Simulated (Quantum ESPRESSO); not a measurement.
# AlAs: band edges, effective masses and transport, part 4 of 5

How do electrons and holes move in AlAs? Find the band edges, their curvature and the transport coefficients against doping.

Quantum ESPRESSO 7.5; DFT PBEsol, scalar-relativistic, plane waves, GBRV ultrasoft pseudopotentials.

So far, gap on the ground-state mesh (eV): step 2 (a first look on a coarse mesh) 1.31; step 3 (relaxing the structure) 1.33. The relaxed cell has a = 5.679 Å (conventional setting).

## Step 5: Bands over the whole zone

A mesh of 18×18×18 points at fixed density shows where the extrema lie and feeds the interpolation.

The input, nscf.in:

```
&CONTROL
  verbosity = 'high'
  calculation = 'nscf'
  prefix      = 'x'
  outdir      = './tmp'
  pseudo_dir  = './pseudo'
/
&SYSTEM
  nbnd = 12
  ibrav       = 0
  nat         = 2
  ntyp        = 2
  ecutwfc     = 40.0
  ecutrho     = 240.0
  occupations = 'fixed'
/
&ELECTRONS
  diago_full_acc = .true.
  diago_thr_init = 1.0d-9
  conv_thr         = 1.0d-12
  mixing_beta      = 0.7
  electron_maxstep = 100
/
ATOMIC_SPECIES
 Al     26.9815  Al.upf
 As     74.9216  As.upf
CELL_PARAMETERS angstrom
     0.000000000    2.839709322    2.839709322
     2.839709322    0.000000000    2.839709322
     2.839709322    2.839709322    0.000000000
ATOMIC_POSITIONS crystal
 Al     0.000000000   0.000000000   0.000000000
 As     0.250000000   0.250000000   0.250000000
K_POINTS automatic
 18 18 18 0 0 0
```

On the command line:

```sh
$ OMP_NUM_THREADS=1 mpirun -n 8 pw.x -nk 8 -in nscf.in > nscf.out
```

What it wrote:

```text
[banner, memory and clock lines left out]
Program PWSCF v.7.5

     Atomic positions and unit cell read from directory:
     ./tmp/x.save/

     Message from routine setup:
     using ibrav=0 with symmetry is DISCOURAGED, use correct ibrav instead

     G-vector sticks info

     bravais-lattice index     =            0
     lattice parameter (alat)  =       7.5891  a.u.
     unit-cell volume          =     309.0639 (a.u.)^3
     number of atoms/cell      =            2
     number of atomic types    =            2
     number of electrons       =         8.00
     number of Kohn-Sham states=           12
     kinetic-energy cutoff     =      40.0000  Ry
     charge density cutoff     =     240.0000  Ry
     Exchange-correlation= SLA  PW   PSX  PSC
                           (   1   4  10   8   0   0   0)

     celldm(1)=   7.589056  celldm(2)=   0.000000  celldm(3)=   0.000000
     celldm(4)=   0.000000  celldm(5)=   0.000000  celldm(6)=   0.000000

     crystal axes: (cart. coord. in units of alat)
               a(1) = (   0.000000   0.707107   0.707107 )
               a(2) = (   0.707107   0.000000   0.707107 )
               a(3) = (   0.707107   0.707107   0.000000 )

     reciprocal axes: (cart. coord. in units 2 pi/alat)
               b(1) = ( -0.707107  0.707107  0.707107 )
               b(2) = (  0.707107 -0.707107  0.707107 )
               b(3) = (  0.707107  0.707107 -0.707107 )

     PseudoPot. # 1 for Al read from file:
     ./pseudo/Al.upf
     Pseudo is Ultrasoft + core correction, Zval =  3.0
     Using radial grid of  893 points,  3 beta functions with:
                l(1) =   0
                l(2) =   1
                l(3) =   2
     Q(r) pseudized with  8 coefficients,  rinner =    0.900   0.900   0.900
                                                       0.900   0.900

     PseudoPot. # 2 for As read from file:
     ./pseudo/As.upf
     Pseudo is Ultrasoft + core correction, Zval =  5.0
     Using radial grid of  875 points,  6 beta functions with:
                l(1) =   0
                l(2) =   0
                l(3) =   1
                l(4) =   1
                l(5) =   2
                l(6) =   2
     Q(r) pseudized with  8 coefficients,  rinner =    1.300   1.300   1.300
                                                       1.300   1.300

     atomic species   valence    mass     pseudopotential
     Al                3.00    26.98150     Al( 1.00)
     As                5.00    74.92160     As( 1.00)

     24 Sym. Ops. (no inversion) found

   Cartesian axes

     site n.     atom                  positions (alat units)
         1        Al     tau(   1) = (   0.0000000   0.0000000   0.0000000  )
         2        As     tau(   2) = (   0.3535534   0.3535534   0.3535534  )

   Crystallographic axes

     site n.     atom                  positions (cryst. coord.)
         1        Al     tau(   1) = (  0.0000000  0.0000000  0.0000000  )
         2        As     tau(   2) = (  0.2500000  0.2500000  0.2500000  )

     number of k points=   195
                       cart. coord. in units 2pi/alat
        k(    1) = (   0.0000000   0.0000000   0.0000000), wk =   0.0003429
        k(    2) = (   0.0392837   0.0392837  -0.0392837), wk =   0.0027435
        k(    3) = (   0.0785674   0.0785674  -0.0785674), wk =   0.0027435
        k(    4) = (   0.1178511   0.1178511  -0.1178511), wk =   0.0027435
        k(    5) = (   0.1571348   0.1571348  -0.1571348), wk =   0.0027435
        k(    6) = (   0.1964186   0.1964186  -0.1964186), wk =   0.0027435
        [...]

                       cryst. coord.
        k(    1) = (   0.0000000   0.0000000   0.0000000), wk =   0.0003429
        k(    2) = (  -0.0000000  -0.0000000   0.0555556), wk =   0.0027435
        k(    3) = (  -0.0000000  -0.0000000   0.1111111), wk =   0.0027435
        k(    4) = (   0.0000000   0.0000000   0.1666667), wk =   0.0027435
        k(    5) = (  -0.0000000  -0.0000000   0.2222222), wk =   0.0027435
        k(    6) = (  -0.0000000  -0.0000000   0.2777778), wk =   0.0027435
        [...]

     Dense  grid:    19579 G-vectors     FFT dimensions: (  40,  40,  40)

     Smooth grid:    10489 G-vectors     FFT dimensions: (  32,  32,  32)

     Dynamical RAM for                 wfc:       0.24 MB

     Dynamical RAM for     wfc (w. buffer):       0.24 MB

     Dynamical RAM for           str. fact:       0.60 MB

     Dynamical RAM for           local pot:       0.00 MB

     Dynamical RAM for          nlocal pot:       0.54 MB

     Dynamical RAM for                qrad:       2.49 MB

     Dynamical RAM for          rho,v,vnew:       2.36 MB

     Dynamical RAM for           G-vectors:       1.20 MB

     Dynamical RAM for          h,s,v(r/c):       0.03 MB

     Dynamical RAM for          <psi|beta>:       0.00 MB

     Dynamical RAM for                 psi:       0.48 MB

     Dynamical RAM for                hpsi:       0.48 MB

     Dynamical RAM for                spsi:       0.48 MB

     Dynamical RAM for      wfcinit/wfcrot:       0.49 MB

     Dynamical RAM for           addusdens:       7.24 MB

     The potential is recalculated from file :
     ./tmp/x.save/charge-density

     Starting wfcs are    8 randomized atomic wfcs +    4 random wfcs

     Band Structure Calculation
     Davidson diagonalization with overlap

     Computing kpt #:     1  of    25 on this pool

     Computing kpt #:     2  of    25 on this pool

     Computing kpt #:     3  of    25 on this pool

     Computing kpt #:     4  of    25 on this pool

     Computing kpt #:     5  of    25 on this pool

     Computing kpt #:     6  of    25 on this pool

     Computing kpt #:     7  of    25 on this pool

     Computing kpt #:     8  of    25 on this pool

     Computing kpt #:     9  of    25 on this pool

     Computing kpt #:    10  of    25 on this pool

     Computing kpt #:    11  of    25 on this pool

     Computing kpt #:    12  of    25 on this pool

     Computing kpt #:    13  of    25 on this pool

     Computing kpt #:    14  of    25 on this pool

     Computing kpt #:    15  of    25 on this pool

     Computing kpt #:    16  of    25 on this pool

     Computing kpt #:    17  of    25 on this pool

     Computing kpt #:    18  of    25 on this pool

     Computing kpt #:    19  of    25 on this pool

     Computing kpt #:    20  of    25 on this pool

     Computing kpt #:    21  of    25 on this pool

     Computing kpt #:    22  of    25 on this pool

     Computing kpt #:    23  of    25 on this pool

     Computing kpt #:    24  of    25 on this pool

     Computing kpt #:    25  of    25 on this pool

     ethr =  1.00E-09,  avg # of iterations = 50.9

     End of band structure calculation

          k = 0.0000 0.0000 0.0000 (  1363 PWs)   bands (ev):

    -7.1645   4.6928   4.6928   4.6928   6.5623   8.9217   8.9217   8.9217
    13.3228  13.6981  13.6981  16.0169

          k = 0.0393 0.0393-0.0393 (  1339 PWs)   bands (ev):

    -7.1341   4.2773   4.6574   4.6574   6.8760   8.9534   8.9855   8.9855
    13.5009  13.5087  13.5087  15.8339

          k = 0.0786 0.0786-0.0786 (  1327 PWs)   bands (ev):

    -7.0442   3.4616   4.5614   4.5614   7.2876   9.1531   9.1531   9.1835
    13.1534  13.1534  13.9453  15.4933

          k = 0.1179 0.1179-0.1179 (  1321 PWs)   bands (ev):

    -6.8984   2.5711   4.4281   4.4281   7.3818   9.3584   9.3584   9.7741
    12.8887  12.8887  14.2369  15.5390

     [... levels at further points cut ...]
          k =-0.7071 0.3143-0.0000 (  1324 PWs)   bands (ev):

    -5.1828  -0.4091   1.5325   1.8630   8.7037   9.8061  10.5556  11.1126
    15.1762  16.9225  17.1830  18.5356

     highest occupied, lowest unoccupied level (ev):     4.6928    6.0254

     XML data file, pseudopotentials, collected wavefunctions
```

The job ended after 8.6 s (8 MPI ranks of Arm Neoverse V2, shared host; peak memory 0.08 GiB; 59 s of CPU time).

Numbers from this step:

| Property | Result |
| --- | --- |
| gap on the band mesh | 1.333 eV |

## Step 6: Bands along a path

Eigenvalues along a path through the zone show the dispersion between the points of the mesh.

A path through the symmetry points, for the eye.

bands.in, as its differences from nscf.in of step 5:

```diff
@@ -2,3 +2,3 @@
   verbosity = 'high'
-  calculation = 'nscf'
+  calculation = 'bands'
   prefix      = 'x'
@@ -33,3 +33,12 @@
  As     0.250000000   0.250000000   0.250000000
-K_POINTS automatic
- 18 18 18 0 0 0
+K_POINTS crystal
+ 50
+   0.000000000  0.000000000  0.000000000 1
+  -0.062500000 -0.062500000  0.000000000 1
+  -0.125000000 -0.125000000  0.000000000 1
+  -0.187500000 -0.187500000  0.000000000 1
+  -0.250000000 -0.250000000  0.000000000 1
+  -0.312500000 -0.312500000  0.000000000 1
+  -0.375000000 -0.375000000  0.000000000 1
+  -0.437500000 -0.437500000  0.000000000 1
+      [... 42 more points cut here ...]
```

On the command line:

```sh
$ OMP_NUM_THREADS=1 mpirun -n 8 pw.x -nk 8 -in bands.in > bands.out
```

What it wrote:

```text
[banner, memory and clock lines left out]
Program PWSCF v.7.5

     Atomic positions and unit cell read from directory:
     ./tmp/x.save/

     Message from routine setup:
     using ibrav=0 with symmetry is DISCOURAGED, use correct ibrav instead

     G-vector sticks info

     bravais-lattice index     =            0
     lattice parameter (alat)  =       7.5891  a.u.
     unit-cell volume          =     309.0639 (a.u.)^3
     number of atoms/cell      =            2
     number of atomic types    =            2
     number of electrons       =         8.00
     number of Kohn-Sham states=           12
     kinetic-energy cutoff     =      40.0000  Ry
     charge density cutoff     =     240.0000  Ry
     Exchange-correlation= SLA  PW   PSX  PSC
                           (   1   4  10   8   0   0   0)

     celldm(1)=   7.589056  celldm(2)=   0.000000  celldm(3)=   0.000000
     celldm(4)=   0.000000  celldm(5)=   0.000000  celldm(6)=   0.000000

     crystal axes: (cart. coord. in units of alat)
               a(1) = (   0.000000   0.707107   0.707107 )
               a(2) = (   0.707107   0.000000   0.707107 )
               a(3) = (   0.707107   0.707107   0.000000 )

     reciprocal axes: (cart. coord. in units 2 pi/alat)
               b(1) = ( -0.707107  0.707107  0.707107 )
               b(2) = (  0.707107 -0.707107  0.707107 )
               b(3) = (  0.707107  0.707107 -0.707107 )

     PseudoPot. # 1 for Al read from file:
     ./pseudo/Al.upf
     Pseudo is Ultrasoft + core correction, Zval =  3.0
     Using radial grid of  893 points,  3 beta functions with:
                l(1) =   0
                l(2) =   1
                l(3) =   2
     Q(r) pseudized with  8 coefficients,  rinner =    0.900   0.900   0.900
                                                       0.900   0.900

     PseudoPot. # 2 for As read from file:
     ./pseudo/As.upf
     Pseudo is Ultrasoft + core correction, Zval =  5.0
     Using radial grid of  875 points,  6 beta functions with:
                l(1) =   0
                l(2) =   0
                l(3) =   1
                l(4) =   1
                l(5) =   2
                l(6) =   2
     Q(r) pseudized with  8 coefficients,  rinner =    1.300   1.300   1.300
                                                       1.300   1.300

     atomic species   valence    mass     pseudopotential
     Al                3.00    26.98150     Al( 1.00)
     As                5.00    74.92160     As( 1.00)

     24 Sym. Ops. (no inversion) found

   Cartesian axes

     site n.     atom                  positions (alat units)
         1        Al     tau(   1) = (   0.0000000   0.0000000   0.0000000  )
         2        As     tau(   2) = (   0.3535534   0.3535534   0.3535534  )

   Crystallographic axes

     site n.     atom                  positions (cryst. coord.)
         1        Al     tau(   1) = (  0.0000000  0.0000000  0.0000000  )
         2        As     tau(   2) = (  0.2500000  0.2500000  0.2500000  )

     number of k points=    50
                       cart. coord. in units 2pi/alat
        k(    1) = (   0.0000000   0.0000000   0.0000000), wk =   0.0400000
        k(    2) = (   0.0000000   0.0000000  -0.0883883), wk =   0.0400000
        k(    3) = (   0.0000000   0.0000000  -0.1767767), wk =   0.0400000
        k(    4) = (  -0.0000000   0.0000000  -0.2651650), wk =   0.0400000
        k(    5) = (   0.0000000   0.0000000  -0.3535534), wk =   0.0400000
        k(    6) = (   0.0000000  -0.0000000  -0.4419417), wk =   0.0400000
        [...]

                       cryst. coord.
        k(    1) = (   0.0000000   0.0000000   0.0000000), wk =   0.0400000
        k(    2) = (  -0.0625000  -0.0625000   0.0000000), wk =   0.0400000
        k(    3) = (  -0.1250000  -0.1250000   0.0000000), wk =   0.0400000
        k(    4) = (  -0.1875000  -0.1875000   0.0000000), wk =   0.0400000
        k(    5) = (  -0.2500000  -0.2500000   0.0000000), wk =   0.0400000
        k(    6) = (  -0.3125000  -0.3125000   0.0000000), wk =   0.0400000
        [...]

     Dense  grid:    19579 G-vectors     FFT dimensions: (  40,  40,  40)

     Smooth grid:    10489 G-vectors     FFT dimensions: (  32,  32,  32)

     Dynamical RAM for                 wfc:       0.24 MB

     Dynamical RAM for     wfc (w. buffer):       0.24 MB

     Dynamical RAM for           str. fact:       0.60 MB

     Dynamical RAM for           local pot:       0.00 MB

     Dynamical RAM for          nlocal pot:       0.54 MB

     Dynamical RAM for                qrad:       2.49 MB

     Dynamical RAM for          rho,v,vnew:       2.36 MB

     Dynamical RAM for           G-vectors:       1.20 MB

     Dynamical RAM for          h,s,v(r/c):       0.03 MB

     Dynamical RAM for          <psi|beta>:       0.00 MB

     Dynamical RAM for                 psi:       0.48 MB

     Dynamical RAM for                hpsi:       0.48 MB

     Dynamical RAM for                spsi:       0.48 MB

     Dynamical RAM for      wfcinit/wfcrot:       0.49 MB

     Dynamical RAM for           addusdens:       7.24 MB

     The potential is recalculated from file :
     ./tmp/x.save/charge-density

     Starting wfcs are    8 randomized atomic wfcs +    4 random wfcs

     Band Structure Calculation
     Davidson diagonalization with overlap

     Computing kpt #:     1  of     7 on this pool

     Computing kpt #:     2  of     7 on this pool

     Computing kpt #:     3  of     7 on this pool

     Computing kpt #:     4  of     7 on this pool

     Computing kpt #:     5  of     7 on this pool

     Computing kpt #:     6  of     7 on this pool

     Computing kpt #:     7  of     7 on this pool

     ethr =  1.00E-09,  avg # of iterations = 55.4

     End of band structure calculation

          k = 0.0000 0.0000 0.0000 (  1363 PWs)   bands (ev):

    -7.1645   4.6928   4.6928   4.6928   6.5623   8.9217   8.9217   8.9217
    13.3228  13.6981  13.6981  16.0169

          k = 0.0000 0.0000-0.0884 (  1323 PWs)   bands (ev):

    -7.1133   4.1844   4.5470   4.5470   7.0972   8.7254   9.1448   9.1448
    13.0503  13.6380  13.7674  16.1372

          k = 0.0000 0.0000-0.1768 (  1323 PWs)   bands (ev):

    -6.9618   3.2825   4.1906   4.1906   8.0112   8.2610   9.7302   9.7302
    12.0087  13.9754  14.4316  16.4984

          k =-0.0000 0.0000-0.2652 (  1319 PWs)   bands (ev):

    -6.7174   2.3505   3.7597   3.7597   7.7135   8.6013  10.5345  10.5345
    11.4615  14.3218  15.5073  17.0988

     [... levels at further points cut ...]
          k = 0.0000 0.0000-0.7071 (  1298 PWs)   bands (ev):

    -5.2142  -0.7364   2.5131   2.5131   6.0254   6.8950  14.8926  14.8926
    16.2068  17.2474  17.2474  17.7826

     XML data file, pseudopotentials, collected wavefunctions
```

Elapsed: 6.3 s, on 8 MPI ranks; peak memory 0.08 GiB; 36 s of CPU time.

Electronic bands along the path, in eV, zero at the Fermi or highest occupied level of the dense run; v1 is the highest filled band, c1 the lowest empty one:

| point | v3 | v2 | v1 | c1 | c2 | c3 | c4 |
| --- | --- | --- | --- | --- | --- | --- | --- |
| Γ | 0.00 | 0.00 | 0.00 | 1.87 | 4.23 | 4.23 | 4.23 |
| halfway | -3.23 | -1.35 | -1.35 | 2.49 | 3.67 | 6.76 | 6.76 |
| X | -5.43 | -2.18 | -2.18 | 1.33 | 2.20 | 10.20 | 10.20 |
| halfway | -5.35 | -2.73 | -2.08 | 1.70 | 2.93 | 9.43 | 9.45 |
| U | -5.17 | -3.43 | -1.81 | 2.14 | 4.88 | 8.09 | 8.20 |
| jump to K | -5.17 | -3.43 | -1.81 | 2.14 | 4.88 | 8.09 | 8.20 |
| halfway | -3.70 | -2.01 | -0.46 | 3.60 | 4.86 | 5.12 | 5.81 |
| Γ | 0.00 | 0.00 | 0.00 | 1.87 | 4.23 | 4.23 | 4.23 |
| halfway | -3.41 | -0.48 | -0.48 | 2.49 | 4.85 | 4.85 | 6.31 |
| L | -5.58 | -0.83 | -0.83 | 2.02 | 4.62 | 4.62 | 7.58 |
| halfway | -5.27 | -2.71 | -1.55 | 3.58 | 4.15 | 6.60 | 7.54 |
| W | -5.09 | -3.19 | -2.85 | 4.24 | 5.54 | 5.61 | 5.96 |
| halfway | -5.28 | -2.70 | -2.56 | 2.40 | 3.31 | 8.02 | 8.73 |
| X | -5.43 | -2.18 | -2.18 | 1.33 | 2.20 | 10.20 | 10.20 |

The electronic bands as a text plot (rows in eV, shown from -5.6 to 4.2 only):

```
    4.0 |++  +                       +++             ++ ++ +
    3.6 |  ++ ++              +++++                   ++    +
    3.2 |  +++  ++      +   ++     ++                +       +
    2.8 |         +    +                 +++        +         +
    2.4 | +   ++   ++++    +         +  +   +++   ++         + ++
    2.0 |+      ++      +++           ++       +++            +
    1.6 |         +++ ++                                       ++
    1.2 |            +
    0.8 |
    0.3 |
   -0.1 |**                      **********
   -0.5 | ***                   *  ***  *  ****
   -0.9 |    *                **               ******
   -1.3 |  ** **            **   **      **          *
   -1.7 |       **       ***       **               * *
   -2.1 |         *******       *                    * **      **
   -2.5 |    *        *       **           *          *  *   ***
   -2.9 |              **        **                    *  ***
   -3.3 |     **         *****              *           ****
   -3.7 |                       *
   -4.2 |       **                           **
   -4.6 |         *           **
   -5.0 |                  ***                 *       ******
   -5.4 |          ********                     *******      ****
         Γ           X  U|K            Γ         L        W     X
```

On this path the gap is indirect, 1.33 eV, with the valence top at Γ and the conduction bottom at X. The least direct gap is 1.87 eV.

(Part 4 of 5 ends here.)

[Launcher and loader lines and one remark on files are left out of these logs.]

[Logs are printed without paths, hosts, clocks, repeated set-up lines and the standing remarks that a program may print on its own settings, such as how far it seeks lower states.]

[Hosts, paths, dates, database ids (printed as entryN), source tags and the programs' standing remarks are cut or masked in the printed files.]
